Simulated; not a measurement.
# Honeycomb BAs monolayer in a perpendicular field

Aim: how the honeycomb BAs monolayer screens a field along its normal, and what the field does to its bands. A positive field points along +c.

Method: plane-wave DFT, PBE-D3(BJ), built-in PAW.

## Step 1: Set-up

The cell holds 2 atoms: 1 As and 1 B. Cell: a = 3.390 Å, b = 3.390 Å, c = 31.000 Å, α = 90.0°, β = 90.0°, γ = 120.0°. Vacuum lies along c.

## Step 2: Relaxing the slab

The starting cell is a guess, so the in-plane lattice and the atoms are relaxed first, with the slab cut off from its images along the normal.

The input, input.yaml:

```yaml
crystal:
  lattice:
    - [3.39, 0.0, 0.0]
    - [-1.695, 2.9358261188, 0.0]
    - [0.0, 0.0, 31.0]
  atoms:
    - { symbol: As, position: [0.6666666667, 0.3333333333, 0.5] }
    - { symbol: B, position: [0.3333333333, 0.6666666667, 0.5] }
  periodic: [true, true, false]
kpoints:
  mp_grid: { grid: [12, 12, 1] }
hamiltonian:
  xc: pbe
  dispersion: d3bj
scf:
  occupations: { method: fermi_dirac, width: 0.05 }
  convergence: { dr2_threshold: 1.0e-09 }
relax:
  f_tol: 0.004
  max_steps: 90
  cell: {}
output:
  write_potential: true
  write_density: true
  volumetric_format: npy
```

On the command line:

```bash
$ dft run input.yaml --threads 2 --pin off --max-ram 3072MiB --backend cpu --events-out ev --progress --plain --runs-dir out
```

Numbers of over 12 decimals in the logs are rounded to 6 here.

Log:

```text
Warning: relax.cell: scf.convergence.dr2_threshold = 1e-9 eV is looser than the 2e-10 eV advised for a relaxation that steers and ends on the stress (1e-10 eV for each atom of the cell: 2). What an SCF threshold leaves in a stress goes as its square root, and in the free energy as the threshold itself, and one threshold admits the most on a small cell: [figures from the program's tests cut] Set scf.convergence.dr2_threshold to 2e-10 eV or tighter. The threshold is an SCF's pass mark: one that does not reach it within its budget of iterations ends unconverged, or closes short of it on a stop that the run arms, and scf.convergence.dr2_threshold's page says what that costs each kind of run
Engine: dft, aarch64-unknown-linux-gnu
Pseudopotentials: kind: paw
Pseudopotential: As, paw, valence charge 15, recommended cutoff 420 eV (normal), As.paw
Pseudopotential: B, paw, valence charge 3, recommended cutoff 420 eV (normal), B.paw
Functional definition: PBE
  parameter kappa = 0.804
  parameter beta = 0.066725
  exchange = pbe_x(kappa = kappa, mu = beta*pi^2/3)
  correlation = pbe_c(beta = beta)
Crystal: 2 atoms, lattice volume = 308.526 Å³
Basis set: ecut = 420 eV, 6043 PW (Γ), exchange–correlation on 48×48×432 points (8 copies of the dense FFT grid, shifted against one another)
Bands: 13, of which v1, the nominal top of the filled ones, is band 9 counted from 1 (8 counted from 0)
Symmetry: 12 space group operations
Space group: P-6m2 (ITA 187), of the structure as read, at distance tolerance 6.8e-5 Å
k-points: 19 of 144 (time reversal used)
Non-local potential: As, projectors of the file, l = 0: 2, l = 1: 2, l = 2: 3, l = 3: 1
Non-local potential: B, projectors of the file, l = 0: 2, l = 1: 2, l = 2: 1
PAW form: soft (Blöchl's): semilocal exchange-correlation on the pseudo side does not see the compensation charge
PAW one-centre angular grid: As, 590 points (default); XC on 64 Gauss nodes
PAW one-centre angular grid: B, 110 points (default); XC on 64 Gauss nodes
Initial density: superposition of atomic densities (neutral atoms: chi_scale 0, normalization atom), corrected by the library's trained network
Initial wavefunctions: pseudopotential atomic-orbital guess
Functional: x = pbe(κ = 0.804, μ = 0.219515), c = pbe(β = 0.066725)
SCF iter   1: F=—  HF=-5011.600487 eV  |F-HF|=—  |Δ(HF+E_count)|=         —  Δρ=9.67e-4  dr2=2.86e-3  ethr=1.77e-3  ⟨swp⟩=9.2  Hψ=1932  notcnv=0
preconditioner: auto → none  [insulator: Δε(μ)=0.729 eV  Ē_g=10.904 eV  σ=0.050 eV  W_gap=1.00  n_scr=16 (ndim 8)  ℏωp=6.0 eV  f_vac=0.848  D(μ)=0.00/eV (n_scr^D=0)  ε∞_Penn≈1.3]
SCF iter   2: F=—  HF=-5011.602195 eV  |F-HF|=—  |Δ(HF+E_count)|=   1.71e-3  Δρ=3.57e-4  dr2=3.58e-4  ethr=1.59e-5  ⟨swp⟩=3.5  Hψ=721  notcnv=0
SCF iter   3: F=—  HF=-5011.602756 eV  |F-HF|=—  |Δ(HF+E_count)|=   5.61e-4  Δρ=1.84e-4  dr2=8.48e-5  ethr=1.99e-6  ⟨swp⟩=3.1  Hψ=479  notcnv=0
SCF iter   4: F=—  HF=-5011.602954 eV  |F-HF|=—  |Δ(HF+E_count)|=   1.98e-4  Δρ=1.95e-5  dr2=1.13e-6  ethr=4.71e-7  ⟨swp⟩=3.3  Hψ=525  notcnv=0
SCF iter   5: F=—  HF=-5011.602957 eV  |F-HF|=—  |Δ(HF+E_count)|=   3.01e-6  Δρ=7.59e-6  dr2=8.44e-8  ethr=6.26e-9  ⟨swp⟩=2.9  Hψ=474  notcnv=0
SCF iter   6: F=—  HF=-5011.602957 eV  |F-HF|=—  |Δ(HF+E_count)|=   1.62e-7  Δρ=1.45e-6  dr2=3.46e-9  ethr=4.69e-10  ⟨swp⟩=3.0  Hψ=507  notcnv=0
SCF iter   7: F=-5011.602957 eV  HF=-5011.602957 eV  |F-HF|=7.25e-9  |Δ(HF+E_count)|=   2.79e-8  Δρ=5.01e-7  dr2=5.66e-10  ethr=5.56e-12  ⟨swp⟩=10.9  Hψ=1579  notcnv=0
SCF 1 converged in 7 iterations: F = -5011.602957 eV  dr2 = 5.66e-10
  greatest PAW one-centre occupation: 0.999 electrons in one spin orbital (limit 2), on the As atom at site 0 (counted from 0), in its partial waves of l = 2
relax step   1: F+E_penalty+E_count = -5011.60295690 eV  Δ(F+E_penalty+E_count) = +0.000e0 eV  max|allowed force component| = 4.464e-16 eV/Å  Δτ_max = 0.0000 Å  P = -0.704 N/m  Ω = 308.526 Å³  fix = [c, alpha, beta]  reactions: c -0.000 N/m  (7 SCF iters, accepted)
Crystal: 2 atoms, lattice volume = 307.065 Å³
Initial density: handed on by an earlier stage of this run
Initial wavefunctions: those handed on with the density
iter 1 solved again at ethr=2.97e-6 eV; its pass at ethr=3.10e-3 eV (dr2=5.35e-4 eV) is discarded
SCF iter   1: F=—  HF=-5011.604734 eV  |F-HF|=—  |Δ(HF+E_count)|=         —  Δρ=3.20e-4  dr2=5.40e-4  ethr=2.97e-6  ⟨swp⟩=2.5  Hψ=1659  notcnv=0
preconditioner: auto → none  [insulator: Δε(μ)=0.741 eV  Ē_g=10.985 eV  σ=0.050 eV  W_gap=1.00  n_scr=16 (ndim 8)  ℏωp=6.0 eV  f_vac=0.846  D(μ)=0.00/eV (n_scr^D=0)  ε∞_Penn≈1.3]
SCF iter   2: F=—  HF=-5011.604572 eV  |F-HF|=—  |Δ(HF+E_count)|=   1.62e-4  Δρ=1.21e-4  dr2=5.97e-5  ethr=2.97e-6  ⟨swp⟩=2.4  Hψ=345  notcnv=0
SCF iter   3: F=—  HF=-5011.604560 eV  |F-HF|=—  |Δ(HF+E_count)|=   1.13e-5  Δρ=3.58e-5  dr2=3.86e-6  ethr=3.31e-7  ⟨swp⟩=3.2  Hψ=390  notcnv=0
SCF iter   4: F=—  HF=-5011.604558 eV  |F-HF|=—  |Δ(HF+E_count)|=   2.73e-6  Δρ=1.09e-5  dr2=2.59e-7  ethr=2.15e-8  ⟨swp⟩=3.2  Hψ=442  notcnv=0
SCF iter   5: F=—  HF=-5011.604562 eV  |F-HF|=—  |Δ(HF+E_count)|=   4.12e-6  Δρ=2.31e-6  dr2=9.41e-9  ethr=1.44e-9  ⟨swp⟩=2.7  Hψ=418  notcnv=0
SCF iter   6: F=-5011.604562 eV  HF=-5011.604562 eV  |F-HF|=4.46e-11  |Δ(HF+E_count)|=   8.52e-9  Δρ=1.79e-7  dr2=7.28e-11  ethr=5.56e-12  ⟨swp⟩=11.0  Hψ=1614  notcnv=0
SCF 2 converged in 6 iterations: F = -5011.604562 eV  dr2 = 7.28e-11
relax step   2: F+E_penalty+E_count = -5011.60456167 eV  Δ(F+E_penalty+E_count) = -1.605e-3 eV  max|allowed force component| = 3.349e-16 eV/Å  Δτ_max = 0.0000 Å  P = -0.329 N/m  Ω = 307.065 Å³  energy of the carried Pulay correction = +8.231e-5 eV  fix = [c, alpha, beta]  reactions: c -0.000 N/m  (6 SCF iters, accepted)
Crystal: 2 atoms, lattice volume = 305.794 Å³
Basis set: ecut = 420 eV, 5995 PW (Γ), exchange–correlation on 48×48×432 points (8 copies of the dense FFT grid, shifted against one another)
iter 1 solved again at ethr=2.28e-6 eV; its pass at ethr=3.10e-3 eV (dr2=4.10e-4 eV) is discarded
SCF iter   1: F=—  HF=-5011.605178 eV  |F-HF|=—  |Δ(HF+E_count)|=         —  Δρ=2.82e-4  dr2=4.16e-4  ethr=2.28e-6  ⟨swp⟩=2.5  Hψ=1630  notcnv=0
preconditioner: auto → none  [insulator: Δε(μ)=0.739 eV  Ē_g=11.010 eV  σ=0.050 eV  W_gap=1.00  n_scr=16 (ndim 8)  ℏωp=6.0 eV  f_vac=0.846  D(μ)=0.00/eV (n_scr^D=0)  ε∞_Penn≈1.3]
SCF iter   2: F=—  HF=-5011.605052 eV  |F-HF|=—  |Δ(HF+E_count)|=   1.26e-4  Δρ=1.06e-4  dr2=4.46e-5  ethr=2.28e-6  ⟨swp⟩=2.4  Hψ=346  notcnv=0
SCF iter   3: F=—  HF=-5011.605045 eV  |F-HF|=—  |Δ(HF+E_count)|=   6.79e-6  Δρ=3.12e-5  dr2=2.90e-6  ethr=2.48e-7  ⟨swp⟩=3.0  Hψ=371  notcnv=0
SCF iter   4: F=—  HF=-5011.605047 eV  |F-HF|=—  |Δ(HF+E_count)|=   1.23e-6  Δρ=9.64e-6  dr2=2.02e-7  ethr=1.61e-8  ⟨swp⟩=3.3  Hψ=470  notcnv=0
SCF iter   5: F=—  HF=-5011.605048 eV  |F-HF|=—  |Δ(HF+E_count)|=   1.04e-6  Δρ=1.95e-6  dr2=6.70e-9  ethr=1.12e-9  ⟨swp⟩=2.5  Hψ=374  notcnv=0
SCF iter   6: F=-5011.605048 eV  HF=-5011.605048 eV  |F-HF|=2.64e-11  |Δ(HF+E_count)|=   6.10e-9  Δρ=1.31e-7  dr2=6.33e-11  ethr=5.56e-12  ⟨swp⟩=10.8  Hψ=1589  notcnv=0
SCF 3 converged in 6 iterations: F = -5011.605048 eV  dr2 = 6.33e-11
relax step   3: F+E_penalty+E_count = -5011.60504755 eV  Δ(F+E_penalty+E_count) = -4.859e-4 eV  max|allowed force component| = 3.339e-16 eV/Å  Δτ_max = 0.0000 Å  P = +0.007 N/m  Ω = 305.794 Å³  energy of the carried Pulay correction = +1.542e-4 eV  fix = [c, alpha, beta]  reactions: c +0.000 N/m  (6 SCF iters, accepted)
Initial wavefunctions: pseudopotential atomic-orbital guess (no wavefunctions were taken with the density)
iter 1 solved again at ethr=2.08e-7 eV; its pass at ethr=3.10e-3 eV (dr2=3.75e-5 eV) is discarded
SCF iter   1: F=—  HF=-5011.604885 eV  |F-HF|=—  |Δ(HF+E_count)|=         —  Δρ=5.03e-6  dr2=9.66e-9  ethr=2.08e-7  ⟨swp⟩=5.8  Hψ=2921  notcnv=0
eigensolver tolerance schedule: the retry pair's looser diagonalisation over-reported the residual by 3882.20 of it (diagonalisation noise at 0.35 of the residual, at the tolerance the schedule requests for it); recorded, not acted on — ethr = c·dr2/N_el stays at c = 1.0e-1
preconditioner: auto → none  [insulator: Δε(μ)=0.753 eV  Ē_g=10.999 eV  σ=0.050 eV  W_gap=1.00  n_scr=16 (ndim 8)  ℏωp=6.0 eV  f_vac=0.846  D(μ)=0.00/eV (n_scr^D=0)  ε∞_Penn≈1.3]
SCF iter   2: F=—  HF=-5011.604893 eV  |F-HF|=—  |Δ(HF+E_count)|=   7.60e-6  Δρ=2.68e-6  dr2=4.21e-9  ethr=5.37e-11  ⟨swp⟩=4.2  Hψ=644  notcnv=0
SCF iter   3: F=—  HF=-5011.604893 eV  |F-HF|=—  |Δ(HF+E_count)|=   1.61e-8  Δρ=9.92e-7  dr2=1.36e-9  ethr=2.34e-11  ⟨swp⟩=2.3  Hψ=330  notcnv=0
SCF iter   4: F=-5011.604893 eV  HF=-5011.604893 eV  |F-HF|=8.55e-11  |Δ(HF+E_count)|=   1.59e-9  Δρ=2.15e-7  dr2=2.16e-11  ethr=5.56e-12  ⟨swp⟩=14.9  Hψ=1901  notcnv=0
SCF 4 converged in 4 iterations: F = -5011.604893 eV  dr2 = 2.16e-11
relax step   4: F+E_penalty+E_count = -5011.60489278 eV  Δ(F+E_penalty+E_count) = +1.548e-4 eV  max|allowed force component| = 3.344e-16 eV/Å  Δτ_max = 0.0000 Å  P = +0.005 N/m  Ω = 305.794 Å³  fix = [c, alpha, beta]  reactions: c +0.000 N/m  stress off target by 4.52e-3 N/m on what of the cell is left free  SCF on the basis re-selected at this cell (its energy is not comparable with the rows above)  (4 SCF iters)
basis re-selected at this cell: Δ(F+E_penalty+E_count) = +1.548e-4 eV, ΔP = -0.002 N/m vs the last step (what re-selecting the basis moved, of the pressure what is left beyond the Pulay correction that the steps carried, after the strain that the cell walked since its last selection, with what the two solves' SCF thresholds leave and, on support functions, any second-order correction that the steps lacked; it is no m [...]
WARN: The output density's exchange-correlation potential varies sharply where the density is thin. Do not read a vacuum level from v_tot or v_xc, or from such a field of the output density. On a cell that repeats whose density bears no net charge and no dipole along the vacuum's axis use v_es (v_loc + v_h of the components); under efield.dipole_correction with no amplitude use v_es + v_field, which holds any externa [...]
SCF converged after 4 iterations
Free energy (F): -5011.604893 eV
Harris-Foulkes:  -5011.604893 eV  (|F-HF|=8.55e-11)
Internal energy: -5011.604880 eV  (E = F + TS)
E sigma→0 (E₀):  -5011.604886 eV
Entropy (-TS):   -0.000013 eV (-0.006 meV/atom)
Fermi energy:    -4.519359 eV
--- Per-component energies (eV) ---
  E_band       = -491.704197
  E_kinetic    = 149.573423
  E_local      = -23093.331069  (includes V_loc(G=0)·N_el)
  E_nonlocal   = -657.559333
  E_hartree    = 11498.895086
  E_xc         = -109.806136
  E_vxc        = -115.368649  (∫ρ·V_xc dr)
  E_paw        = -1915.160992  (= ΣΔE_a)
  E_vpaw       = 227.191190  (= ΣTr[D̂ρ^β])
  E_aug_tail   = 0.000004  (compensation charges beyond the density's cutoff)
  E_ewald      = 9116.046437
  E_disp       = -0.262299  (pairwise vdW)
  E_smearing   = -0.000013  (= −TS)
  E_closure    = 0.000000  (closes the sum)
  Σ components = -5011.604893   (vs F -5011.604893, Δ=0.00e0)
--- Forces (eV/Å), atoms counted from 1 ---
  atom   1  As     0.00000000    -0.00000000    -0.00000000
  atom   2  B      0.00000000     0.00000000     0.00000000
  max |Σ_I F_I| component: 6.64e-16 eV/Å
--- 2D stress c σ (N/m, compression-positive) ---
        0.004516      -0.000000       0.000000
       -0.000000       0.004516       0.000000
        0.000000       0.000000       0.000000
  P = ½ c Tr σ = 0.0045 N/m
--- Band table (eV; the first three rows and the last of 19) ---
  k-point 0: bands = [... 5 lower, -18.7592, -8.8467, -6.4230, -6.4230, -1.2848, -1.0191, -0.2745, -0.0478]
  k-point 1: bands = [... 5 lower, -18.6626, -8.7373, -7.0573, -6.6346, -1.1612, -0.8849, -0.1561, 0.2309]
  k-point 2: bands = [... 5 lower, -18.3762, -8.4384, -8.4120, -7.1249, -1.2040, -0.7776, 0.1906, 0.7192]
  k-point 18: bands = [... 5 lower, -15.8452, -12.8033, -10.9128, -4.8958, -4.1429, 1.5222, 1.7580, 3.6083]
  the weakly bound empty levels are not read free of the cell's end (no_gap_told)
--- Relaxed structure (3 steps of the walk, 3 accepted, 1 SCFs on fresh bases) ---
  F+E_penalty+E_count = -5011.60489278 eV   max|allowed force component| = 3.344e-16 eV/Å   (the final SCF, on the basis selected at the relaxed cell)
  cell:  # Å, volume = 305.7937 Å³
    - [3.374956, 0, 0.0]
    - [-1.687478, 2.922798, 0.0]
    - [0.0, 0.0, 31.0]
  atoms:
    - { symbol: As, position: [0.666667, 0.333333, 0.5] }
    - { symbol: B, position: [0.333333, 0.666667, 0.5] }
```

It took 13 s on 2 threads of Arm Neoverse V2, shared host; peak memory 0.55 GiB; 20 s of CPU time.

The steps of the relaxation:

```tsv
step	energy less that of the first step (eV)	largest force component (eV/Å)	volume (Å³)
1	0.0000	0.0000	308.53
2	-0.0016	0.0000	307.06
3	-0.0021	0.0000	305.79
4*	-0.0019	0.0000	305.79
```

Relaxation steps marked * repeat the geometry before them on a plane-wave basis chosen anew for their cell, so energy and pressure can jump there.

Forces are held to the 12 operations that the run works with; a distortion that breaks them can't arise in this run.

```tsv
cell as run	before	after	change
a (Å)	3.390	3.375	-0.4 %
b (Å)	3.390	3.375	-0.4 %
```

The relaxed structure:

```xyz
2
Lattice="3.3750 0.0000 0.0000 -1.6875 2.9228 0.0000 0.0000 0.0000 31.0000" Properties=species:S:1:pos:R:3
As    1.6875    0.9743   15.5000
B     0.0000    1.9485   15.5000
```

The lattice constant a goes from 3.390 to 3.375 Å.

(Continued in part 2 of 2.)

[Logs are printed without paths, hosts, clocks, repeated set-up lines and the standing remarks that a program may print on its own settings, such as how far it seeks lower states.]

[Hosts, paths, dates, database ids (printed as entryN), source tags and the programs' standing remarks are cut or masked in the printed files.]

[Maps of the electrostatic potential energy from the program leave out the sawtooth potential of an applied field or a dipole correction, so their vacuum need not be flat; planar profiles and work functions include it.]
